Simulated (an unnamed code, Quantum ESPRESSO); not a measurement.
# GdAl (Pm-3m): phonons and their coupling to the electrons, part 3 of 4

Aim: phonons of metallic GdAl (Pm-3m) and how strongly they couple to the electrons.

Quantum ESPRESSO 7.5; DFT PBEsol, scalar-relativistic, plane waves, PseudoDojo norm-conserving, 4f in core pseudopotentials.

So far. Step 7 (Linear response on the mesh): The acoustic modes at Γ come out as far as 4.3 cm⁻¹ from zero, where they should vanish, a small numerical error. The relaxed cell has a = 3.583 Å (conventional setting).

## Step 9: Interpolated phonon bands

From the force constants any wavevector is cheap; points of the mesh come back as solved, but for the sum rule and, in polar crystals, the LO-TO term at Γ; the rest is interpolation.

The input, matdyn.in:

```
&input
   asr = 'crystal'
   flfrc = 'x.fc'
   flfrq = 'x.freq'
   flvec = 'x.modes'
   q_in_band_form = .true.
   q_in_cryst_coord = .true.
/
8
  0.0000000   0.0000000   0.0000000  12  ! GAMMA
  0.0000000   0.5000000   0.0000000  12  ! X
  0.5000000   0.5000000   0.0000000  12  ! M
  0.0000000   0.0000000   0.0000000  12  ! GAMMA
  0.5000000   0.5000000   0.5000000  12  ! R
  0.0000000   0.5000000   0.0000000   1  ! X
  0.5000000   0.5000000   0.5000000  12  ! R
  0.5000000   0.5000000   0.0000000   1  ! M
```

Started as:

```bash
$ matdyn.x -in matdyn.in > matdyn.out
```

Numbers of over 12 decimals in the logs are rounded to 6 here.

What it wrote:

```text
[banner, memory and clock lines left out]
Program MATDYN v.7.5

 mass for atomic type   1 not given; uses mass from file x.fc
 mass for atomic type   2 not given; uses mass from file x.fc
 Norm of the difference between old and new effective charges:    0.000000

 Norm of the difference between old and new force-constants:   0.000129402

     Message from routine matdyn:
     Z* not found in file x.fc, TO-LO splitting at q=0 will be absent!
     Message from routine matdyn:
     Z* not found in file x.fc, TO-LO splitting at q=0 will be absent!

Note: The following floating-point exceptions are signalling: IEEE_UNDERFLOW_FLAG
```

Numbers from this step:

| Property | Result |
| --- | --- |
| lowest frequency on the path | 0 cm⁻¹ |
| mean frequency | 157 cm⁻¹ |
| Debye temperature (second moment) | 329 K |
| logarithmic mean frequency | 131.5 cm⁻¹ |

Matdyn.x, sum rule crystal. The phonon branches at the labelled points (cm⁻¹):

```
    point  branch 1  branch 2  branch 3  branch 4  branch 5  branch 6
        Γ         0         0         0       222       222       222
  halfway        60        60        89       221       221       223
        X        86        86       128       220       220       223
  halfway        60        78        85       229       242       242
        M        28        28        69       237       258       258
  halfway        29        70       106       220       225       242
        Γ         0         0         0       222       222       222
  halfway        76        76        85       236       239       239
        R       126       126       126       254       254       254
  halfway        58        90       106       234       248       252
        X        86        86       128       220       220       223
jump to R       126       126       126       254       254       254
  halfway        91        91       102       246       256       256
        M        28        28        69       237       258       258
```

The phonon branches as a text plot (rows in cm⁻¹):

```
    252 |            *******              ************    *******
    241 |          ** *** ****          ***       ** **      ****
    231 |        *****   **** **     ****           ****
    220 |**********          ******** **               ***
    209 |                            *
    198 |
    188 |
    177 |
    166 |
    156 |
    145 |
    134 |
    123 |      ***                          ******      ****
    113 |     *   *                        ***  ****   *   **
    102 |    *              **        *   *      ** ***     **
     91 |   *      *       *  *      * * * *      *******    **
     80 |     *******                   ***             **
     70 |    *     **********  *                   *   *      ***
     59 |  **        *       **     *  *            * *
     48 |           **   *     **     *              *
     38 |  *          * *          * *                         **
     27 | *            ******** **  *
     16 |*                     *** *
      5 |                        **
         Γ      X      M          Γ            R        X|R     M
```

Lowest modes at the softest wavevector of the mesh; phase exp(i q.(R + tau)). The modes at q = (0.000, 0.500, 0.500) (shares of kinetic energy by element, %):

```
mode  frequency (cm⁻¹)  Gd %  Al %
   1              28.5    76    24
   2              28.5    76    24
   3              69.4   100     0
   4             237.2     0   100
   5             257.5    24    76
   6             257.5    24    76
```

Displacements in mode 2 (28.5 cm⁻¹), the largest set to 1, in the home cell:
```
Gd1 0.00 0.73 0.00
Al2 0.00 0.00 1.00
```

Displacements in mode 4 (237.2 cm⁻¹), the largest set to 1, in the home cell:
```
Gd1  0.00  0.00  0.00
Al2 -1.00  0.00  0.00
```

Force constants by pair (phonopy on the run's constants); pairs near half the supercell's span include their periodic images. Pair force constants, by row:

```
atom  neighbour  distance (Å)  third of the trace (eV/Å²)  along the pair's line (eV/Å²)
 Gd1     itself             0                       6.694                              –
 Gd1         Al         3.103                     -0.5226                         -2.206
 Gd1         Gd         3.583                      -0.795                         -2.831
 Gd1         Gd         5.068                     -0.0097                         0.1266
 Gd1         Gd         6.207                     -0.0989                        -0.0989
 Al2     itself             0                       5.082                              –
 Al2         Gd         3.103                     -0.5226                         -2.206
 Al2         Al         3.583                      -0.319                        -0.2394
 Al2         Al         5.068                      0.0668                         0.0079
 Al2         Al         6.207                     -0.1449                        -0.1449
```

Harmonic mean-square displacement, third of the trace. Mean-square displacements:

```
T (K)  Gd1 U_eq (Å²)  Al2 U_eq (Å²)
    0        0.00144        0.00342
  100        0.00366        0.00566
  300        0.01033         0.0136
  600        0.02053        0.02647
```

Mode patterns, pair constants, displacements and means over the zone were worked out by phonopy from the force constants of q2r.x.

All branches are real along the path.

## Step 10: Sums over the zone

Sums over the zone need many more wavevectors than were solved, so the interpolation is sampled on a dense mesh.

The input, matdyn.in:

```
&input
   asr = 'crystal'
   flfrc = 'x.fc'
   dos = .true.
   fldos = 'x.dos'
   nk1 = 13
   nk2 = 13
   nk3 = 13
   deltaE = 1.0
   la2F = .true.
/
```

Started as:

```bash
$ matdyn.x -in matdyn.in > matdyn.out
```

What it wrote:

```text
[banner, memory and clock lines left out]
Program MATDYN v.7.5

 mass for atomic type   1 not given; uses mass from file x.fc
 mass for atomic type   2 not given; uses mass from file x.fc
 Norm of the difference between old and new effective charges:    0.000000

 Norm of the difference between old and new force-constants:   0.000129402

     Message from routine matdyn:
     Z* not found in file x.fc, TO-LO splitting at q=0 will be absent!
 Norm of the difference between old and new effective charges:    0.000000

 Norm of the difference between old and new force-constants:   1.588e-17

 Norm of the difference between old and new effective charges:    0.000000

 Norm of the difference between old and new force-constants:   4.56977e-07

 Norm of the difference between old and new effective charges:    0.000000

 Norm of the difference between old and new force-constants:   4.33624e-05

 Norm of the difference between old and new effective charges:    0.000000

 Norm of the difference between old and new force-constants:   0.000230953

 Norm of the difference between old and new effective charges:    0.000000

 Norm of the difference between old and new force-constants:   0.000562703

 Norm of the difference between old and new effective charges:    0.000000

 Norm of the difference between old and new force-constants:   0.000998572

 Norm of the difference between old and new effective charges:    0.000000

 Norm of the difference between old and new force-constants:   0.00149286

 Norm of the difference between old and new effective charges:    0.000000

 Norm of the difference between old and new force-constants:   0.002004

 Norm of the difference between old and new effective charges:    0.000000

 Norm of the difference between old and new force-constants:   0.00253567

 Norm of the difference between old and new effective charges:    0.000000

 Norm of the difference between old and new force-constants:   0.00312094

Note: The following floating-point exceptions are signalling: IEEE_UNDERFLOW_FLAG
```

Read from the output:

```
share of modes beyond 3i cm⁻¹ on the dense interpolated mesh : 0
zero-point energy per atom                                   : 29.12 meV
heat capacity at 300 K                                       : 23.54 J/(mol atoms K)
vibrational entropy at 300 K                                 : 37.22 J/(mol atoms K)
```

The phonon density of states has structure finer than the step of the table below, so its rows give means over 5 cm⁻¹, whole bins alone (the curve runs from 0 to 258 cm⁻¹). Peaks (cm⁻¹: height): total 53.0: 0.0458, 74.0: 0.0657, 96.0: 0.0586, 222.0: 0.0930, 255.0: 0.102; Al 222.0: 0.0872, 255.0: 0.0865; Gd 53.0: 0.0391, 74.0: 0.0613, 96.0: 0.0549, 255.0: 0.0154.

Tetrahedra. The phonon density of states by wavenumber; means over each step; values in 1/cm⁻¹/cell:

```
wavenumber (cm⁻¹)    total       Al       Gd
                5   4.5e-5   6.0e-6   3.7e-5
               10   1.8e-4   2.6e-5   1.6e-4
               15   8.2e-4   1.2e-4   7.1e-4
               20  0.00140   2.1e-4  0.00120
               25  0.00316   4.7e-4  0.00268
               30  0.00657  0.00106  0.00551
               35   0.0134  0.00244   0.0110
               40   0.0198  0.00362   0.0162
               45   0.0239  0.00410   0.0198
               50   0.0323  0.00508   0.0272
               55   0.0389  0.00559   0.0333
               60   0.0300  0.00401   0.0260
               65   0.0299  0.00359   0.0263
               70   0.0359  0.00355   0.0323
               75   0.0544  0.00389   0.0505
               80   0.0486  0.00334   0.0452
               85   0.0464  0.00337   0.0431
               90   0.0385  0.00330   0.0352
               95   0.0467  0.00319   0.0435
              100   0.0482  0.00263   0.0456
              105   0.0354  0.00163   0.0337
              110   0.0207   9.2e-4   0.0198
              115   0.0138   4.7e-4   0.0134
              120  0.00821   1.9e-4  0.00802
              125  0.00171   2.6e-5  0.00168
              130   4.5e-6        0   4.5e-6
              135        0        0        0
              140        0        0        0
              145        0        0        0
              150        0        0        0
              155        0        0        0
              160        0        0        0
              165        0        0        0
              170        0        0        0
              175        0        0        0
              180        0        0        0
              185        0        0        0
              190        0        0        0
              195        0        0        0
              200        0        0        0
              205        0        0        0
              210        0        0        0
              215   0.0175   0.0171   4.5e-4
              220   0.0491   0.0471  0.00195
              225   0.0856   0.0811  0.00454
              230   0.0825   0.0775  0.00500
              235   0.0809   0.0749  0.00600
              240   0.0697   0.0623  0.00744
              245   0.0677   0.0585  0.00924
              250   0.0747   0.0632   0.0114
              255   0.0655   0.0547   0.0108
```

Harmonic thermodynamic functions per atom, summed over the density of states scaled to three modes an atom; melting is ignored. Thermodynamic functions:

```
T (K)  F_vib (meV/atom)  S (J/mol-atom/K)  C_V (J/mol-atom/K)
    0             29.12                 0                   0
   50             28.13               5.7               9.057
  100             22.88             14.44               16.36
  200              0.43             27.96               21.99
  300            -33.61             37.22               23.54
  400             -75.9             44.08               24.13
  500            -124.5              49.5               24.42
  600            -178.2             53.97               24.58
  700            -236.1             57.77               24.67
  800            -297.8             61.07               24.74
  900            -362.6             63.98               24.78
 1000            -430.3             66.59               24.81
```

At 300 K the heat capacity has reached 94 % of the Dulong-Petit value.

[end of part 3 of 4]

[Host names and launcher messages were left out of these logs when they were recorded.]

[Logs are printed without paths, hosts, clocks, repeated set-up lines and the standing remarks that a program may print on its own settings, such as how far it seeks lower states.]

[Hosts, paths, dates, database ids (printed as entryN), source tags and the programs' standing remarks are cut or masked in the printed files.]
